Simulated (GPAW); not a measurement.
# Calculated records

```
Cl/Rh(110): work function by functional and basis
1.0
     3.80000    0.00000    0.00000
     0.00000    2.68701    0.00000
     0.00000    0.00000   23.55549
Rh Cl
5 1
Direct
  0.00000 0.00000 0.33962
  0.50000 0.50000 0.39666
  0.00000 0.00000 0.45370
  0.50000 0.50000 0.51259
  0.00000 0.00000 0.56860
  0.00000 0.50000 0.65268
# method: GPAW, PAW setups; slab in vacuum (and 2 further levels or steps)
# program: GPAW 26.7.0
# settings of one run: mode pw, cutoff 400 eV, PBE, k mesh (8, 12), fermi-dirac smearing, smearing width 0.1 eV, nbands 160, dipole on, probe 5.8 Å
# cost: 9 runs, 3.6 h in all on 1 thread of Arm Neoverse V1, shared host (the runs of this entry)
# notes: This run has no spin polarisation, although Rh can carry a moment. The in-plane lattice was kept as typed, which isn’t the functional’s own and leaves some strain; spin-orbit coupling and temperature are left out.
# work function, upper and lower face: 5.487 and 4.758 eV
# dipole along the normal: -0.0411 e Å
```

[Logs are printed without paths, hosts, clocks, repeated set-up lines and the standing remarks that a program may print on its own settings, such as how far it seeks lower states.]

[Hosts, paths, dates, database ids (printed as entryN), source tags and the programs' standing remarks are cut or masked in the printed files.]
